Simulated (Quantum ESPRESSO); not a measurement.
# Thickness dependence of 1T-HfTe2, part 3 of 7

Wanted: polarisability and band edges of 1T-HfTe2, layer by layer.

Quantum ESPRESSO 7.5; plane-wave DFT, PBE, GBRV ultrasoft pseudopotentials.

So far. Step 3 (SCF with pw.x, 1 layer: no field): The run needed 14 iterations to bring the estimated error under 1e-09 Ry; the largest force on any atom, held or free, is 0.11 eV/Å. Step 5 (SCF with pw.x, 1 layer: field 0.1 V/Å): By band count these two levels touch or overlap: there is no gap, and they are no band edges.

## (6) Ground state, 1 layer: field −0.1 V/Å

The field is reversed. With a mirror plane this checks symmetry and convergence alone; for a polar sheet it tests linearity.

File n1.f2.in:

```
&control
  prefix = 'n1.f2'
  outdir = './out'
  pseudo_dir = './pseudo'
  calculation = 'scf'
  tprnfor = .true.
  tefield = .true.
  dipfield = .true.
/
&system
  ibrav = 0
  nat = 3
  ntyp = 2
  ecutwfc = 40
  ecutrho = 200
  occupations = 'smearing'
  smearing = 'fd'
  degauss = 0.004
  edir = 3
  emaxpos = 0.97
  eopreg = 0.04
  eamp = -0.00194469
  nbnd = 16
/
&electrons
  conv_thr = 1e-09
  mixing_beta = 0.4
  electron_maxstep = 120
  mixing_mode = 'plain'
  startingpot = 'file'
/
ATOMIC_SPECIES
  Te  127.6000  te_pbe_v1.uspp.F.UPF
  Hf  178.4900  hf_pbe_v1.uspp.F.UPF
CELL_PARAMETERS angstrom
  3.92500719600000 0.00000000000000 0.00000000000000
  -1.96250359800000 3.39915594200000 0.00000000000000
  0.00000000000000 0.00000000000000 20.79314733000000
ATOMIC_POSITIONS crystal
  Te  0.666666666700 0.333333333300 0.414226316200
  Hf  0.000000000000 0.000000000000 0.500000000000
  Te  0.333333333300 0.666666666700 0.585773683800
K_POINTS automatic
  6 6 1 0 0 0
```

Started as:

```
$ cp -r out/n1.f0.save out/n1.f2.save
$ OMP_NUM_THREADS=1 mpirun -n 4 pw.x -nk 2 -in n1.f2.in > n1.f2.out
```

Log:

```text
[banner, memory and clock lines left out]
Program PWSCF v.7.5 starts
[citation notice left out]

[...]
bravais-lattice index     =            0
     lattice parameter (alat)  =       7.4172  a.u.
     unit-cell volume          =    1872.0971 (a.u.)^3
     number of atoms/cell      =            3
     number of atomic types    =            2
     number of electrons       =        24.00
     number of Kohn-Sham states=           16
     kinetic-energy cutoff     =      40.0000  Ry
     charge density cutoff     =     200.0000  Ry
     scf convergence threshold =      1.0E-09
     mixing beta               =       0.4000
     number of iterations used =            8  plain     mixing
     Exchange-correlation= SLA  PW   PBE  PBE
                           (   1   4   3   4   0   0   0)

[...]
PseudoPot. # 1 for Te read from file:
     ./pseudo/te_pbe_v1.uspp.F.UPF
     Pseudo is Ultrasoft + core correction, Zval =  6.0
     Generated by new atomic code, or converted to UPF format
     Using radial grid of  891 points,  5 beta functions with:
                l(1) =   0
                l(2) =   0
                l(3) =   1
                l(4) =   1
                l(5) =   2
     Q(r) pseudized with  6 coefficients,  rinner =    1.800   1.800   1.800
                                                       1.800   1.800

     PseudoPot. # 2 for Hf read from file:
     ./pseudo/hf_pbe_v1.uspp.F.UPF
     Pseudo is Ultrasoft + core correction, Zval = 12.0
     Generated by new atomic code, or converted to UPF format
     Using radial grid of  921 points,  8 beta functions with:
                l(1) =   0
                l(2) =   0
                l(3) =   0
                l(4) =   1
                l(5) =   1
                l(6) =   2
                l(7) =   2
                l(8) =   3
     Q(r) pseudized with  6 coefficients,  rinner =    1.200   1.200   1.200
                                                       1.200   1.200   1.200
                                                       1.200

     atomic species   valence    mass     pseudopotential
     Te                6.00   127.60000     Te( 1.00)
     Hf               12.00   178.49000     Hf( 1.00)

     No symmetry found

[...]
number of k points=    20  Fermi-Dirac smearing, width (Ry)=  0.0040
[...]
Dense  grid:    89421 G-vectors     FFT dimensions: (  36,  36, 180)

     Smooth grid:    63837 G-vectors     FFT dimensions: (  30,  30, 160)

     Check: negative core charge=   -0.000009

     The initial density is read from file :
     ./out/n1.f2.save/charge-density

     negative rho (up, down):  1.124E-01 0.000E+00

     Adding external electric field

     Computed dipole along edir(3) :
        Dipole               -0.0000 Ry au,         -0.0000 Debye
        Dipole field         -0.0000 Ry au,

        E field amplitude [Ha a.u.]: -1.9447E-03
        Potential amp.       -0.1467 Ry
        Total length         37.7216 bohr

     Starting wfcs are   21 randomized atomic wfcs

     per-process dynamical memory:    46.7 Mb

     Self-consistent Calculation

     iteration #  1     ecut=    40.00 Ry     beta= 0.40
     Davidson diagonalization with overlap
     c_bands:  1 eigenvalues not converged
     c_bands:  1 eigenvalues not converged
     ethr =  1.00E-05,  avg # of iterations = 15.4

     negative rho (up, down):  1.124E-01 0.000E+00

     Adding external electric field

     Computed dipole along edir(3) :
        Dipole               -0.3149 Ry au,         -0.8003 Debye
        Dipole field         -0.0021 Ry au,

        E field amplitude [Ha a.u.]: -1.9447E-03
        Potential amp.        0.0127 Ry
        Total length         37.7216 bohr

     total energy              =    -212.13593926 Ry
     estimated scf accuracy    <       0.01490791 Ry

     iteration #  2     ecut=    40.00 Ry     beta= 0.40
[...]
negative rho (up, down):  1.124E-01 0.000E+00

[...]
Dipole               -0.0827 Ry au,         -0.2102 Debye
[...]
E field amplitude [Ha a.u.]: -1.9447E-03
[...]
total energy              =    -212.13147266 Ry
     estimated scf accuracy    <       0.15296639 Ry

     iteration #  3     ecut=    40.00 Ry     beta= 0.40
[...]
negative rho (up, down):  1.124E-01 0.000E+00

[...]
Dipole               -0.0796 Ry au,         -0.2023 Debye
[...]
E field amplitude [Ha a.u.]: -1.9447E-03
[...]
total energy              =    -212.14375256 Ry
     estimated scf accuracy    <       0.00032119 Ry

     iteration #  4     ecut=    40.00 Ry     beta= 0.40
[...]
negative rho (up, down):  1.124E-01 0.000E+00

[...]
Dipole               -0.0836 Ry au,         -0.2125 Debye
[...]
E field amplitude [Ha a.u.]: -1.9447E-03
[...]
total energy              =    -212.14389897 Ry
     estimated scf accuracy    <       0.00001839 Ry

     iteration #  5     ecut=    40.00 Ry     beta= 0.40
[...]
negative rho (up, down):  1.124E-01 0.000E+00

[...]
Dipole               -0.0857 Ry au,         -0.2177 Debye
[...]
E field amplitude [Ha a.u.]: -1.9447E-03
[...]
total energy              =    -212.14390188 Ry
     estimated scf accuracy    <       0.00000118 Ry

     iteration #  6     ecut=    40.00 Ry     beta= 0.40
[...]
negative rho (up, down):  1.124E-01 0.000E+00

[...]
Dipole               -0.0851 Ry au,         -0.2162 Debye
[...]
E field amplitude [Ha a.u.]: -1.9447E-03
[...]
total energy              =    -212.14390243 Ry
     estimated scf accuracy    <       0.00000157 Ry

     iteration #  7     ecut=    40.00 Ry     beta= 0.40
[...]
negative rho (up, down):  1.124E-01 0.000E+00

[...]
Dipole               -0.0851 Ry au,         -0.2164 Debye
[...]
E field amplitude [Ha a.u.]: -1.9447E-03
[...]
total energy              =    -212.14390259 Ry
     estimated scf accuracy    <       0.00000001 Ry

     iteration #  8     ecut=    40.00 Ry     beta= 0.40
[...]
negative rho (up, down):  1.124E-01 0.000E+00

[...]
Dipole               -0.0853 Ry au,         -0.2167 Debye
[...]
E field amplitude [Ha a.u.]: -1.9447E-03
[...]
total energy              =    -212.14390260 Ry
     estimated scf accuracy    <       0.00000006 Ry

     iteration #  9     ecut=    40.00 Ry     beta= 0.40
[...]
negative rho (up, down):  1.124E-01 0.000E+00

[...]
Dipole               -0.0852 Ry au,         -0.2165 Debye
[...]
E field amplitude [Ha a.u.]: -1.9447E-03
[...]
End of self-consistent calculation

          k = 0.0000 0.0000 0.0000 (  8065 PWs)   bands (ev):

   -63.4924 -32.0898 -32.0853 -32.0853 -12.6124 -11.6266  -5.1592  -2.5736
    -2.5736  -2.1132  -0.1731  -0.1731   0.3813   0.3961   0.3961   2.7496

          k = 0.0000 0.1925 0.0000 (  8037 PWs)   bands (ev):

   -63.4919 -32.1043 -32.0897 -32.0857 -12.3285 -11.5204  -4.8279  -3.4551
    -2.5140  -2.1972  -1.6561  -1.0511   0.1180   1.1779   1.2580   2.6116

[...]
the Fermi energy is    -0.6124 ev

!    total energy              =    -212.14390261 Ry
     estimated scf accuracy    <          6.9E-10 Ry
     smearing contrib. (-TS)   =      -0.00073916 Ry
     internal energy E=F+TS    =    -212.14316345 Ry

     The total energy is F=E-TS. E is the sum of the following terms:
     one-electron contribution =    -616.36429337 Ry
     hartree contribution      =     308.12246488 Ry
     xc contribution           =    -104.61621078 Ry
     ewald contribution        =     200.71515844 Ry
     electric field correction =      -0.00028263 Ry

     convergence has been achieved in   9 iterations

     negative rho (up, down):  1.124E-01 0.000E+00

     Forces acting on atoms (cartesian axes, Ry/au):

     atom    1 type  1   force =     0.00000019    0.00000009   -0.00381642
     atom    2 type  2   force =    -0.00000045   -0.00000008   -0.00084356
     atom    3 type  1   force =     0.00000027   -0.00000001    0.00465998

     Total force =     0.006082     Total SCF correction =     0.000086

[...]
```

It took 20 s on 4 MPI ranks of Arm Neoverse V1, shared host; peak memory 0.94 GiB; 81 s of CPU time.

Numbers from this step:

- Fermi energy: -0.6124 eV
- dipole along the normal: -0.04507 e·Å
- valence top, on the run's zero: -0.1731 eV
- conduction bottom, on the run's zero: -0.6257 eV

By band count these two levels touch or overlap: there is no gap, and they are no band edges.

## (7) Electrostatic potential, 1 layer

File n1.f1.pot.in:

```
&inputpp
  prefix = 'n1.f1'
  outdir = './out'
  filplot = 'n1.f1.pot.dat'
  plot_num = 11
/
```

Started as:

```
$ OMP_NUM_THREADS=1 mpirun -n 4 pp.x -in n1.f1.pot.in > n1.f1.pot.out
```

Run time: 1.2 s. Hardware: 4 MPI ranks; peak memory 0.17 GiB.

Read from the output:

| Quantity | Value |
| --- | --- |
| slope of the potential above | 0.1001 eV/Å |
| upper vacuum line continued to the top atoms, over the Fermi level | 4.604 eV |
| slope of the potential below | 0.09992 eV/Å |
| lower vacuum line continued to the bottom atoms, over the Fermi level | 4.859 eV |

The slope in the vacuum is 0.100 eV/Å for an applied 0.10 V/Å, as it should be.

(Part 3 of 7 ends here.)

[Logs are printed without paths, hosts, clocks, repeated set-up lines and the standing remarks that a program may print on its own settings, such as how far it seeks lower states.]

[Hosts, paths, dates, database ids (printed as entryN), source tags and the programs' standing remarks are cut or masked in the printed files.]

[Maps of the electrostatic potential energy from the unnamed code leave out the sawtooth potential of an applied field or a dipole correction, so their vacuum need not be flat; planar profiles and work functions include it.]
